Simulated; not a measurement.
## (SiC)1(AlN)3 [001] superlattice, started as zinc blende: the cell at rest: relaxation

DFT PBEsol, scalar-relativistic, plane waves, PAW.

The structure was built from a prototype and need not be the compound's stable phase.

The structure is orthorhombic, space group Pmm2 (No. 25). The conventional cell has a = 3.095 Å, b = 3.098 Å, c = 8.744 Å, α = 90.00°, β = 90.00°, γ = 90.00°. Nearest to Al lie 2 N at 1.92 Å and 2 C at 1.97 Å. Nearest to Al lie 4 N at 1.88 to 1.91 Å. Al has 4 N at 1.88 to 1.91 Å nearest. Nearest to C lie 2 Si at 1.82 Å and 2 Al at 1.97 Å. N has 4 Al at 1.88 to 1.92 Å nearest. Nearest to N lie 4 Al at 1.88 to 1.91 Å. Farther neighbours and most contacts between anions are not listed.

Little changed from the start: no atom moved by 0.005 Å and no cell edge by 0.1 %.

Numbers from this step:

* pressure: -0.02573 GPa
* gap on the k-mesh: 0.7416 eV
* direct gap on mesh: 1.342 eV

Electrostatic potential energy in the ac plane at fractional y = 0.000, with atoms of Al and C and N and Si within 0.2 Å of it. With pseudopotentials it is smooth inside the atoms' cores, unlike the true potential.

Ten even steps from '_' (-55 eV) to '@' (12 eV), each cell a mean:
```
____::==##%%@@@@@@@@@@%%##==::__
====++##%%@@@@@@@@@@@@@@%%##++==
%%%%%%%%@@@@@@@@@@@@@@@@@@%%%%%%
@@@@@@@@@@@@@@@@@@@@@@@@@@@@@@@@
@@@@@@@@@@@@@@@@@@@@@@@@@@@@@@@@
@@@@@@@@@@@@@@@@@@@@@@@@@@@@@@@@
@@@@@@@@@@@@@@%%%%%%@@@@@@@@@@@@
@@@@@@@@@@##++--::--++##@@@@@@@@
@@@@@@@@%%**::______::**%%@@@@@@
######%%%%##==::..::==##%%%%####
##########%%%%######%%%%########
@@%%##**##%%@@@@@@@@@@%%##**##%%
%%%%##**##%%@@@@@@@@@@%%##**##%%
########%%@@@@@@@@@@@@@@%%######
%%%%%%@@@@@@@@@@@@@@@@@@@@@@%%%%
@@@@@@@@@@@@@@@@@@@@@@@@@@@@@@@@
@@@@@@@@@@@@@@@@@@@@@@@@@@@@@@@@
@@@@@@@@@@@@@@@@@@@@@@@@@@@@@@@@
@@@@@@@@@@@@@@@@@@@@@@@@@@@@@@@@
@@@@@@@@@@%%##**++**##%%@@@@@@@@
@@@@@@@@%%**--______--**%%@@@@@@
****##%%%%**::______::**%%%%##**
..::--++####**++==++**####++--::
____..--**%%%%@@@@@@%%%%**--..__
```
Columns run along a (3.1 Å; values clipped at the 3rd and 97th percentile), rows up along c (8.7 Å). Atoms in or near the plane, at fractional coordinates: Al at (0.00, 0.50), C at (0.50, 0.11), N at (0.50, 0.63), Si at (0.00, 0.00).

ELF in the ac plane at fractional y = 0.000, with atoms of Al and C and N and Si within 0.2 Å of it. It is the smooth field of the valence electrons, not physical close to the nuclei.

Ten even steps from '0' (0.01) to '9' (0.91), each cell a mean:
```
2112566555665211
2222222222222222
2222110000011222
1110000000000011
0000011222110000
0000235666532000
0013578888875310
0136788666887631
1258886202688852
1268998646899862
0027999989999720
0001577777775100
0000122333221000
0001111000111100
1111110000011111
1110000000000011
0000011222110000
0000135666531000
0012568888865210
1135678777876531
2357875212578753
3479986202689974
1379998767899973
4236999878999632
```
Columns run along a (3.1 Å), rows up along c (8.7 Å). Atoms in or near the plane, at fractional coordinates: Al at (0.00, 0.50), C at (0.50, 0.11), N at (0.50, 0.63), Si at (0.00, 0.00).

Valence density in the ac plane at fractional y = 0.000, with atoms of Al and C and N and Si within 0.2 Å of it. It is the smooth field of the valence electrons, not physical close to the nuclei.

Values in e/Å³, 24 rows by 16 columns, each cell a mean:
```
0.1 0.1 0.2 0.3 0.3 0.3 0.3 0.3 0.2 0.3 0.3 0.3 0.3 0.3 0.2 0.1
0.3 0.3 0.3 0.2 0.2 0.2 0.1 0.1 0.1 0.1 0.1 0.2 0.2 0.2 0.3 0.3
0.2 0.2 0.2 0.2 0.1 0.1 0.1 0.1 0.1 0.1 0.1 0.1 0.1 0.2 0.2 0.2
0.1 0.1 0.1 0.1 0.1 0.1 0.1 0.1 0.1 0.1 0.1 0.1 0.1 0.1 0.1 0.1
0.1 0.1 0.1 0.1 0.1 0.1 0.1 0.1 0.1 0.1 0.1 0.1 0.1 0.1 0.1 0.1
0.1 0.1 0.1 0.1 0.1 0.2 0.2 0.3 0.3 0.3 0.2 0.2 0.1 0.1 0.1 0.1
0.1 0.1 0.1 0.2 0.3 0.4 0.7 0.9 1.0 0.9 0.7 0.4 0.3 0.2 0.1 0.1
0.1 0.1 0.2 0.3 0.6 1.1 1.8 2.6 2.8 2.6 1.8 1.1 0.6 0.3 0.2 0.1
0.2 0.2 0.3 0.5 0.9 1.7 2.9 3.5 3.6 3.5 2.9 1.7 0.9 0.5 0.3 0.2
0.2 0.2 0.3 0.5 0.8 1.4 2.3 3.0 3.2 3.0 2.3 1.4 0.8 0.5 0.3 0.2
0.1 0.1 0.2 0.3 0.5 0.8 1.0 1.3 1.4 1.3 1.0 0.8 0.5 0.3 0.2 0.1
0.1 0.1 0.1 0.2 0.3 0.3 0.4 0.4 0.4 0.4 0.4 0.3 0.3 0.2 0.1 0.1
0.1 0.1 0.1 0.1 0.1 0.2 0.1 0.1 0.1 0.1 0.1 0.2 0.1 0.1 0.1 0.1
0.1 0.1 0.1 0.1 0.1 0.1 0.1 0.1 0.1 0.1 0.1 0.1 0.1 0.1 0.1 0.1
0.2 0.2 0.2 0.1 0.1 0.1 0.1 0.1 0.1 0.1 0.1 0.1 0.1 0.1 0.2 0.2
0.1 0.1 0.1 0.1 0.1 0.1 0.1 0.1 0.1 0.1 0.1 0.1 0.1 0.1 0.1 0.1
0.1 0.1 0.1 0.1 0.1 0.1 0.1 0.1 0.1 0.1 0.1 0.1 0.1 0.1 0.1 0.1
0.1 0.1 0.1 0.1 0.1 0.1 0.2 0.2 0.2 0.2 0.2 0.1 0.1 0.1 0.1 0.1
0.1 0.1 0.1 0.1 0.2 0.3 0.4 0.5 0.6 0.5 0.4 0.3 0.2 0.1 0.1 0.1
0.1 0.1 0.2 0.3 0.4 0.6 0.9 1.2 1.3 1.2 0.9 0.6 0.4 0.3 0.2 0.1
0.2 0.2 0.3 0.5 0.7 1.1 1.5 1.7 1.8 1.7 1.5 1.1 0.7 0.5 0.3 0.2
0.3 0.4 0.5 0.7 1.0 1.3 1.7 1.8 1.8 1.8 1.7 1.3 1.0 0.7 0.5 0.4
0.2 0.3 0.5 0.7 0.9 1.1 1.3 1.3 1.3 1.3 1.3 1.1 0.9 0.7 0.5 0.3
0.1 0.1 0.3 0.5 0.6 0.7 0.6 0.6 0.6 0.6 0.6 0.7 0.6 0.5 0.3 0.1
```
Columns run along a (3.1 Å), rows up along c (8.7 Å). Atoms in or near the plane, at fractional coordinates: Al at (0.00, 0.50), C at (0.50, 0.11), N at (0.50, 0.63), Si at (0.00, 0.00).

What was run to get this?

The system, level and task follow from the heading and the kind of results. Meshes, cutoffs and thresholds can't be read from the results; these are the ones that the run used.

Input file input.yaml:

```yaml
crystal:
  lattice:
    - [2.1885670175, 2.1885670175, 0.0]
    - [-2.1905145024, 2.1905145024, 0.0]
    - [0.0, 0.0, 8.7440391402]
  atoms:
    - { symbol: Al, position: [0.5, 0.5, 0.2493333869] }
    - { symbol: Al, position: [0.0, 0.0, 0.5005157657] }
    - { symbol: Al, position: [0.5, 0.5, 0.7504355258] }
    - { symbol: C, position: [0.5, 1.0, 0.1108238451] }
    - { symbol: "N", position: [0.0, 0.5, 0.3793628993] }
    - { symbol: "N", position: [0.5, 1.0, 0.6294639618] }
    - { symbol: "N", position: [0.0, 0.5, 0.8781720167] }
    - { symbol: Si, position: [0.0, 0.0, 0.0018925988] }
kpoints:
  mp_grid: { grid: [8, 8, 4] }
hamiltonian:
  xc: pbesol
scf:
  occupations: { method: gaussian, width: 0.02 }
output:
  forces: true
  stress: true
  eigenvalues: true
  write_density: true
  write_potential: true
  elf: true
  volumetric_format: npy
relax:
  adjacent_minimum: "off"
  f_tol: 0.005
  max_steps: 80
  cell: { stress_tol: 0.05 }
```

Launch:

```
dft run input.yaml --threads 8 --pin off --max-ram 14336MiB --backend cpu --events-out ev --progress --plain --runs-dir out
```

Wall times in the study that this comes from, which may hold more runs than are used here (PBEsol, Al3SiCN3, 8 atoms, cutoff 420 eV), all on 8 threads of Arm Neoverse V2, shared host:

| run | k-mesh | runs | wall time |
| --- | --- | --- | --- |
| SCF | 6×6×2 | 1 | 0.86 s |
| cell relaxation | 6×6×2 | 1 | 4.5 s |
| cell relaxation | 8×8×4 | 2 | 5.8 to 7.2 s each |

[Logs are printed without paths, hosts, clocks, repeated set-up lines and the standing remarks that a program may print on its own settings, such as how far it seeks lower states.]

[Hosts, paths, dates, database ids (printed as entryN), source tags and the programs' standing remarks are cut or masked in the printed files.]
